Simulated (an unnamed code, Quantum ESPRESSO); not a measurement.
# Au (Fm-3m): electron–phonon coupling with Quantum ESPRESSO

Aim: mode couplings and λ of Au (Fm-3m) by double-delta sums in Quantum ESPRESSO. The first relaxation steps of the session are not shown, so no cell shown is the starting entry, unless a step says so.

Program: the unnamed code and Quantum ESPRESSO 7.5. Level of theory: DFT PBE, scalar-relativistic, plane waves, PAW; PAW set soft_1, in the first sound run; inputs show where later runs differ. Results are calculated unless marked as measured.

## (1) The cell after earlier relaxation steps

It takes space group Fm-3m (No. 225, cubic). The conventional cell has a = 4.166 Å, b = 4.166 Å, c = 4.166 Å, α = 90.00°, β = 90.00°, γ = 90.00°. Au has 12 Au at 2.95 Å nearest.

## (2) Relaxing cell and atoms

The structure is brought to rest under this functional. Earlier relaxation steps are not shown.

Input file input.yaml:

```yaml
crystal:
  lattice:
    - [0.0, 2.0830847024, 2.0830847024]
    - [2.0830847024, 0.0, 2.0830847024]
    - [2.0830847024, 2.0830847024, 0.0]
  atoms:
    - { symbol: Au, position: [0.0, 0.0, 0.0] }
kpoints:
  mp_grid: { grid: [12, 12, 12] }
hamiltonian:
  xc: pbe
  pseudopotentials: { kind: paw, paw: { folder: soft_1 } }
scf:
  occupations: { method: gaussian, width: 0.1 }
output:
  forces: true
  stress: true
  eigenvalues: true
relax:
  adjacent_minimum: "off"
  f_tol: 0.005
  max_steps: 80
  cell: { stress_tol: 0.05 }
```

Launch:

```sh
$ dft run input.yaml --threads 4 --pin off --max-ram 12288MiB --backend cpu --events-out ev --progress --plain --runs-dir out
```

Numbers of over 12 decimals in the logs are rounded to 6 here.

The log of the run:

```text
[the first part of the log is left out]
  E_local      = -1780.352770  (includes V_loc(G=0)·N_el)
  E_nonlocal   = 98.123076
  E_hartree    = 765.322662
  E_xc         = -214.952849
  E_vxc        = -260.994505  (∫ρ·V_xc dr)
  E_paw        = -9731.660621  (= ΣΔE_a)
  E_vpaw       = -396.258789  (= ΣTr[D̂ρ^β])
  E_aug_tail   = 0.001648  (compensation charges beyond the density's cutoff)
  E_ewald      = -2864.983985
  E_smearing   = -0.001896  (= −TS)
  E_closure    = 0.000000  (closes the sum)
  Σ components = -13151.203273   (vs F -13151.203273, Δ=0.00e0)
--- Forces (eV/Å), atoms counted from 1 ---
  atom   1  Au     0.00000000    -0.00000000     0.00000000
  max |Σ_I F_I| component: 9.86e-32 eV/Å
--- Stress (GPa, compression-positive) ---
       -0.012433      -0.000000      -0.000000
       -0.000000      -0.012433      -0.000000
       -0.000000      -0.000000      -0.012433
  P = ⅓ Tr σ = -0.0124 GPa (-0.124 kbar)
--- Band table (eV; the first three rows and the last of 72) ---
  k-point 0: bands = ["-86.2196", "-37.5023", "-37.5023", "-37.5023", "9.8011", "14.7080", "14.7080", "14.7080", "16.0901", "16.0901", "33.6599", "37.3459", "37.3459", "37.3459"]
  k-point 1: bands = ["-86.2190", "-37.5142", "-37.5041", "-37.5041", "10.0312", "14.6399", "14.7827", "14.7827", "16.0594", "16.0594", "33.8881", "35.9393", "37.5901", "37.5901"]
  k-point 2: bands = ["-86.2174", "-37.5466", "-37.5091", "-37.5091", "10.6759", "14.5135", "14.9335", "14.9335", "16.0461", "16.0461", "32.9917", "34.6676", "38.1843", "38.1843"]
  k-point 71: bands = ["-86.2078", "-37.6204", "-37.6204", "-37.5714", "13.5610", "14.2939", "14.2939", "15.9663", "17.4811", "23.5489", "25.2450", "25.2450", "28.2127", "41.2079"]
--- Relaxed structure (3 steps of the walk, 2 accepted, 1 SCFs on fresh bases) ---
  F+E_penalty+E_count = -13151.20327304 eV   max|allowed force component| = 0.000e0 eV/Å   (the final SCF, on the basis selected at the relaxed cell)
  cell:  # Å, volume = 17.9903 Å³
    - [0, 2.079711, 2.079711]
    - [2.079711, 0, 2.079711]
    - [2.079711, 2.079711, 0]
  atoms:
    - { symbol: Au, position: [0.0, 0.0, 0.0] }
```

It took 0.97 s on 4 threads of Intel Xeon 6975P-C (Granite Rapids), shared host; peak memory 0.36 GiB; 2.9 s of CPU time.

The steps of the relaxation:

```csv
step,energy less that of the first step (eV),largest force component (eV/Å),pressure (GPa),volume (Å³)
1,0.0000,0.0000,-0.66,18.08
2,0.0002,0.0000,1.09,17.85
3,-0.0002,0.0000,-0.01,17.99
4,-0.0002,0.0000,-0.01,17.99
```

The log counts 1 steps on a newly chosen plane-wave basis, not all of them marked here; energy and pressure can jump at such steps. Relaxation step 2 was tried and not accepted.

```csv
"conventional cell, symmetrised",before,after,change
a (Å),4.166,4.159,-0.2 %
b (Å),4.166,4.159,-0.2 %
c (Å),4.166,4.159,-0.2 %
volume (Å³/atom),18.08,17.99,-0.5 %
```

Final coordinates:

```cif
data_structure
_symmetry_space_group_name_H-M 'P 1'
_symmetry_Int_Tables_number 1
_cell_length_a 2.9412
_cell_length_b 2.9412
_cell_length_c 2.9412
_cell_angle_alpha 60.000
_cell_angle_beta 60.000
_cell_angle_gamma 60.000
_cell_volume 17.99
loop_
_atom_site_label
_atom_site_type_symbol
_atom_site_fract_x
_atom_site_fract_y
_atom_site_fract_z
_atom_site_occupancy
Au1 Au 0.00000 0.00000 0.00000 1
```

Numbers from this step:

* pressure: -0.01243 GPa
* volume per atom: 17.99 Å³/atom
* metallic on mesh: yes
* gap on the k-mesh: 0 eV

The largest force is now zero by symmetry and the largest stress component 0.012 GPa.

## (3) Second program, ground state

ph.x needs a tightly converged ground state on the same k mesh; the cell is that of the step before.

This step: DFT PBE, scalar-relativistic, plane waves, GBRV ultrasoft pseudopotentials (Quantum ESPRESSO 7.5).

Input file pw.in:

```
&control
   calculation = 'scf'
   prefix = 'x'
   outdir = './tmp'
   pseudo_dir = './pseudo'
   tprnfor = .true.
   tstress = .true.
/
&system
   ibrav = 0
   nat = 1
   ntyp = 1
   ecutwfc = 45.0
   ecutrho = 360.0
   occupations = 'smearing'
   smearing = 'fd'
   degauss = 0.00734986
   nbnd = 13
/
&electrons
   conv_thr = 1.0d-11
   mixing_beta = 0.5
/
ATOMIC_SPECIES
 Au    196.9666  Au.upf
CELL_PARAMETERS angstrom
     0.000000000    2.079711471    2.079711471
     2.079711471    0.000000000    2.079711471
     2.079711471    2.079711471    0.000000000
ATOMIC_POSITIONS crystal
 Au     0.000000000   0.000000000   0.000000000
K_POINTS automatic
 12 12 12 0 0 0
```

Launch:

```sh
$ OMP_NUM_THREADS=1 mpirun -n 4 pw.x -nk 4 -in pw.in > pw.x.log
```

The log of the run:

```text
Program PWSCF v.7.5

     This program is part of the open-source Quantum ESPRESSO suite
     for quantum simulation of materials; please cite
         "P. Giannozzi et al., J. Phys.:Condens. Matter 21 395502 (2009);
         "P. Giannozzi et al., J. Phys.:Condens. Matter 29 465901 (2017);
         "P. Giannozzi et al., J. Chem. Phys. 152 154105 (2020);
     in publications or presentations arising from this work. More details at

     Message from routine setup:
     using ibrav=0 with symmetry is DISCOURAGED, use correct ibrav instead

     G-vector sticks info
     --------------------
     sticks:   dense  smooth     PW     G-vecs:    dense   smooth      PW
     Sum         769     379    121                14067     4957     941

     Using Slab Decomposition

     bravais-lattice index     =            0
     lattice parameter (alat)  =       5.5580  a.u.
     unit-cell volume          =     121.4048 (a.u.)^3
     number of atoms/cell      =            1
     number of atomic types    =            1
     number of electrons       =        11.00
     number of Kohn-Sham states=           13
     kinetic-energy cutoff     =      45.0000  Ry
     charge density cutoff     =     360.0000  Ry
     scf convergence threshold =      1.0E-11
     mixing beta               =       0.5000
     number of iterations used =            8  plain     mixing
     Exchange-correlation= SLA  PW   PBE  PBE
                           (   1   4   3   4   0   0   0)

     celldm(1)=   5.557980  celldm(2)=   0.000000  celldm(3)=   0.000000
     celldm(4)=   0.000000  celldm(5)=   0.000000  celldm(6)=   0.000000

     crystal axes: (cart. coord. in units of alat)
               a(1) = (   0.000000   0.707107   0.707107 )
               a(2) = (   0.707107   0.000000   0.707107 )
               a(3) = (   0.707107   0.707107   0.000000 )

     reciprocal axes: (cart. coord. in units 2 pi/alat)
               b(1) = ( -0.707107  0.707107  0.707107 )
               b(2) = (  0.707107 -0.707107  0.707107 )
               b(3) = (  0.707107  0.707107 -0.707107 )

     PseudoPot. # 1 for Au read from file:
     ./pseudo/Au.upf
     Pseudo is Ultrasoft + core correction, Zval = 11.0
     Using radial grid of  985 points,  7 beta functions with:
                l(1) =   0
                l(2) =   0
                l(3) =   1
                l(4) =   1
                l(5) =   2
                l(6) =   2
                l(7) =   3
     Q(r) pseudized with  6 coefficients,  rinner =    1.900   1.900   1.900
                                                       1.900   1.900   1.900
                                                       1.900

     atomic species   valence    mass     pseudopotential
     Au               11.00   196.96660     Au( 1.00)

     48 Sym. Ops., with inversion, found

   Cartesian axes

     site n.     atom                  positions (alat units)
         1        Au     tau(   1) = (   0.0000000   0.0000000   0.0000000  )

     number of k points=    72  Fermi-Dirac smearing, width (Ry)=  0.0073
                       cart. coord. in units 2pi/alat
        k(    1) = (   0.0000000   0.0000000   0.0000000), wk =   0.0011574
        k(    2) = (   0.0589256   0.0589256  -0.0589256), wk =   0.0092593
        k(    3) = (   0.1178511   0.1178511  -0.1178511), wk =   0.0092593
        k(    4) = (   0.1767767   0.1767767  -0.1767767), wk =   0.0092593
        k(    5) = (   0.2357023   0.2357023  -0.2357023), wk =   0.0092593
        k(    6) = (   0.2946278   0.2946278  -0.2946278), wk =   0.0092593
        k(    7) = (  -0.3535534  -0.3535534   0.3535534), wk =   0.0046296
        k(    8) = (   0.1178511   0.0000000  -0.0000000), wk =   0.0069444
        k(    9) = (   0.1767767   0.0589256  -0.0589256), wk =   0.0277778
        k(   10) = (   0.2357023   0.1178511  -0.1178511), wk =   0.0277778
        k(   11) = (   0.2946278   0.1767767  -0.1767767), wk =   0.0277778
        k(   12) = (   0.3535534   0.2357023  -0.2357023), wk =   0.0277778
        k(   13) = (  -0.2946278  -0.4124790   0.4124790), wk =   0.0277778
        k(   14) = (  -0.2357023  -0.3535534   0.3535534), wk =   0.0277778
        k(   15) = (  -0.1767767  -0.2946278   0.2946278), wk =   0.0277778
        k(   16) = (  -0.1178511  -0.2357023   0.2357023), wk =   0.0277778
[...]
k(   65) = (  -0.2357023  -0.4714045   0.7071068), wk =   0.0277778
        k(   66) = (  -0.1767767  -0.4124790   0.6481812), wk =   0.0555556
        k(   67) = (  -0.1178511  -0.3535534   0.5892557), wk =   0.0277778
        k(   68) = (  -0.1178511  -0.4714045   0.7071068), wk =   0.0277778
        k(   69) = (  -0.0589256  -0.4124790   0.6481812), wk =   0.0555556
        k(   70) = (   0.0000000  -0.3535534   0.5892557), wk =   0.0277778
        k(   71) = (  -0.7071068   0.2357023   0.0000000), wk =   0.0138889
        k(   72) = (  -0.7071068   0.3535534   0.0000000), wk =   0.0069444

     Dense  grid:    14067 G-vectors     FFT dimensions: (  36,  36,  36)

     Smooth grid:     4957 G-vectors     FFT dimensions: (  24,  24,  24)

     Initial potential from superposition of free atoms

     starting charge      10.9999, renormalised to      11.0000
     Starting wfcs are    9 randomized atomic wfcs +    4 random wfcs

     Self-consistent Calculation

     iteration #  1     ecut=    45.00 Ry     beta= 0.50
     Davidson diagonalization with overlap
     ethr =  1.00E-02,  avg # of iterations =  7.7

     Threshold (ethr) on eigenvalues was too large:
     Diagonalizing with lowered threshold

     Davidson diagonalization with overlap
     ethr =  5.87E-04,  avg # of iterations =  2.3

     total energy              =    -114.97104833 Ry
     estimated scf accuracy    <       0.06418356 Ry

     iteration #  2     ecut=    45.00 Ry     beta= 0.50
     Davidson diagonalization with overlap
     ethr =  5.83E-04,  avg # of iterations =  3.6

     total energy              =    -114.98719740 Ry
     estimated scf accuracy    <       0.00519703 Ry

     iteration #  3     ecut=    45.00 Ry     beta= 0.50
     Davidson diagonalization with overlap
     ethr =  4.72E-05,  avg # of iterations =  5.2

     total energy              =    -114.98820570 Ry
     estimated scf accuracy    <       0.00033967 Ry

     iteration #  4     ecut=    45.00 Ry     beta= 0.50
     Davidson diagonalization with overlap
     ethr =  3.09E-06,  avg # of iterations =  5.8

     total energy              =    -114.98821764 Ry
     estimated scf accuracy    <       0.00000930 Ry

[...]
31.5919  31.5919  35.0904  35.1269  35.1269

          k =-0.3536-0.3536 0.3536 (   610 PWs)   bands (ev):

     7.5894   9.9753   9.9753  12.4708  12.4708  13.7101  17.2147  28.5026
    31.1695  31.1695  35.0910  35.1225  35.1225

          k = 0.1179 0.0000-0.0000 (   613 PWs)   bands (ev):

     5.4363   9.8592  10.1410  10.1410  11.2220  11.4436  29.4250  31.8608
    32.4416  32.4416  35.0647  35.0998  35.0998

          k = 0.1768 0.0589-0.0589 (   610 PWs)   bands (ev):

     5.9463   9.7004  10.2982  10.3056  11.0962  11.5080  29.3439  30.1891
    32.1543  33.2224  35.0227  35.1064  35.1085

          k = 0.2357 0.1179-0.1179 (   613 PWs)   bands (ev):

     6.7608   9.6245  10.3194  10.4024  11.2646  11.6897  26.4433  30.2573
    31.8157  34.0259  34.8058  35.1174  35.1261

          k = 0.2946 0.1768-0.1768 (   613 PWs)   bands (ev):

     7.4832   9.9926  10.1515  10.3337  11.8740  12.0414  23.1672  29.7106
    31.2161  32.8941  35.0607  35.1226  35.1228

          k = 0.3536 0.2357-0.2357 (   608 PWs)   bands (ev):

     7.7309   9.9563  10.2020  10.9786  12.3736  12.9022  19.9963  29.0246
    30.6608  31.4511  35.0875  35.1173  35.1204

          k =-0.2946-0.4125 0.4125 (   616 PWs)   bands (ev):

     7.7543   9.8758  10.1109  11.6816  12.4808  14.3855  17.4816  28.6320
    30.3998  30.6326  35.0876  35.1125  35.1165

          k =-0.2357-0.3536 0.3536 (   615 PWs)   bands (ev):

     7.7582   9.9090  10.1095  11.6493  12.2797  13.9514  18.1893  28.6200
    30.0751  31.3945  35.0885  35.1114  35.1218

          k =-0.1768-0.2946 0.2946 (   614 PWs)   bands (ev):

     7.7021  10.0283  10.2039  10.7734  11.8449  12.7893  21.0423  28.9505
    30.5278  32.9304  35.0832  35.1123  35.1493

          k =-0.1179-0.2357 0.2357 (   618 PWs)   bands (ev):

     7.2962   9.8340  10.2500  10.3470  11.3597  12.1149  24.2648  29.4496
    31.5738  34.7165  34.8763  35.1175  35.2201

          k =-0.0589-0.1768 0.1768 (   610 PWs)   bands (ev):

[...]
k =-0.0000-0.1179 0.1179 (   610 PWs)   bands (ev):

[...]
k = 0.2357 0.0000-0.0000 (   597 PWs)   bands (ev):

[...]
k = 0.2946 0.0589-0.0589 (   614 PWs)   bands (ev):

[...]
k = 0.3536 0.1179-0.1179 (   617 PWs)   bands (ev):

[...]
k = 0.4125 0.1768-0.1768 (   619 PWs)   bands (ev):

[...]
k =-0.2357-0.4714 0.4714 (   624 PWs)   bands (ev):

[...]
k =-0.1768-0.4125 0.4125 (   616 PWs)   bands (ev):

[...]
k =-0.1179-0.3536 0.3536 (   614 PWs)   bands (ev):

[...]
k =-0.0589-0.2946 0.2946 (   616 PWs)   bands (ev):

[...]
k = 0.0000-0.2357 0.2357 (   616 PWs)   bands (ev):

[...]
k = 0.3536 0.0000 0.0000 (   632 PWs)   bands (ev):

[...]
k = 0.4125 0.0589-0.0589 (   618 PWs)   bands (ev):

[...]
k = 0.4714 0.1179-0.1179 (   617 PWs)   bands (ev):

[...]
k =-0.1768-0.5303 0.5303 (   620 PWs)   bands (ev):

[...]
k =-0.1179-0.4714 0.4714 (   628 PWs)   bands (ev):

[...]
k =-0.0589-0.4125 0.4125 (   622 PWs)   bands (ev):

[...]
k = 0.0000-0.3536 0.3536 (   616 PWs)   bands (ev):

[...]
k = 0.4714 0.0000-0.0000 (   624 PWs)   bands (ev):

[...]
k = 0.5303 0.0589-0.0589 (   626 PWs)   bands (ev):

[...]
k =-0.1179-0.5893 0.5893 (   623 PWs)   bands (ev):

[...]
k =-0.0589-0.5303 0.5303 (   624 PWs)   bands (ev):

[...]
k = 0.5893 0.0000-0.0000 (   620 PWs)   bands (ev):

[...]
k = 0.0000-0.5893 0.5893 (   624 PWs)   bands (ev):

[...]
k =-0.7071 0.0000 0.0000 (   636 PWs)   bands (ev):

[...]
k = 0.2357 0.1179 0.0000 (   612 PWs)   bands (ev):

[...]
k = 0.2946 0.1768-0.0589 (   613 PWs)   bands (ev):

[...]
k = 0.3536 0.2357-0.1179 (   619 PWs)   bands (ev):

[...]
k = 0.3536 0.1179 0.0000 (   615 PWs)   bands (ev):

[...]
k = 0.4125 0.1768-0.0589 (   620 PWs)   bands (ev):

[...]
k = 0.0000-0.2357 0.3536 (   621 PWs)   bands (ev):

[...]
k = 0.4714 0.1179-0.0000 (   614 PWs)   bands (ev):

[...]
k = 0.0000-0.3536 0.4714 (   622 PWs)   bands (ev):

[...]
k =-0.1179-0.5893 0.7071 (   625 PWs)   bands (ev):

[...]
k =-0.0589-0.5303 0.6482 (   627 PWs)   bands (ev):

[...]
k =-0.0000-0.4714 0.5893 (   616 PWs)   bands (ev):

[...]
k =-0.7071 0.1179-0.0000 (   626 PWs)   bands (ev):

[...]
k =-0.2357-0.4714 0.7071 (   624 PWs)   bands (ev):

     8.8390   9.0527   9.7359  11.5394  11.8413  14.2753  22.6796  24.3522
    27.4765  34.1362  34.6520  35.0983  35.1243

          k =-0.1768-0.4125 0.6482 (   629 PWs)   bands (ev):

     8.9557   9.2587   9.7239  11.3277  12.2458  15.8744  20.4718  23.7346
    26.3239  33.6763  35.0830  35.0903  35.1297

          k =-0.1179-0.3536 0.5893 (   628 PWs)   bands (ev):

     9.0365   9.1339   9.9661  11.1622  12.3936  17.5336  18.4481  23.8653
    25.7387  33.4384  35.0883  35.0895  35.1244

          k =-0.1179-0.4714 0.7071 (   625 PWs)   bands (ev):

     8.6588   8.8581  10.3037  11.7230  12.4857  16.2660  21.0562  22.9559
    24.7183  34.6958  34.8638  35.0885  35.1205

          k =-0.0589-0.4125 0.6482 (   623 PWs)   bands (ev):

     8.8067   9.1788  10.0345  11.3856  12.6262  18.0404  19.7234  21.9663
    24.3599  34.6538  35.0881  35.0911  35.1698

          k = 0.0000-0.3536 0.5893 (   627 PWs)   bands (ev):

     8.9978   9.4518   9.6092  11.2963  12.4805  17.3624  21.0113  21.1004
    25.1328  34.5723  35.0893  35.0894  35.1907

          k =-0.7071 0.2357 0.0000 (   618 PWs)   bands (ev):

     8.5276   8.7866  10.6872  11.6373  12.7649  18.5191  19.0664  22.4111
    23.6362  34.9205  34.9446  35.0928  35.1231

          k =-0.7071 0.3536 0.0000 (   616 PWs)   bands (ev):

     8.8631   9.5950   9.5950  11.2570  12.7653  18.8660  20.5494  20.5494
    23.5053  35.0583  35.0929  35.0929  36.8021

     the Fermi energy is    14.3753 ev

!    total energy              =    -114.98822040 Ry
     estimated scf accuracy    <          2.2E-12 Ry
     smearing contrib. (-TS)   =      -0.00099987 Ry
     internal energy E=F+TS    =    -114.98722053 Ry

     The total energy is F=E-TS. E is the sum of the following terms:
     one-electron contribution =       8.87298777 Ry
     hartree contribution      =       8.95505508 Ry
     xc contribution           =     -62.23558163 Ry
     ewald contribution        =     -70.57968175 Ry

     convergence has been achieved in   9 iterations

     Forces acting on atoms (cartesian axes, Ry/au):

     atom    1 type  1   force =     0.00000000    0.00000000    0.00000000

     Total force =     0.000000     Total SCF correction =     0.000000

     Computing stress (Cartesian axis) and pressure

          total   stress  (Ry/bohr**3)                   (kbar)     P=       -4.31
  -0.00002930   0.00000000   0.00000000           -4.31        0.00        0.00
   0.00000000  -0.00002930   0.00000000            0.00       -4.31        0.00
   0.00000000   0.00000000  -0.00002930            0.00        0.00       -4.31

     Writing all to output data dir ./tmp/x.save/ :
     XML data file, charge density, pseudopotentials, collected wavefunctions

   JOB DONE.
```

Numbers from this step:

```yaml
pressure: -0.4310 GPa
```

With these potentials, mesh and smearing the cell is at -0.43 GPa.

(Continued in part 2 of 4.)

[Logs are printed without paths, hosts, clocks, repeated set-up lines and the standing remarks that a program may print on its own settings, such as how far it seeks lower states.]

[Hosts, paths, dates, database ids (printed as entryN), source tags and the programs' standing remarks are cut or masked in the printed files.]
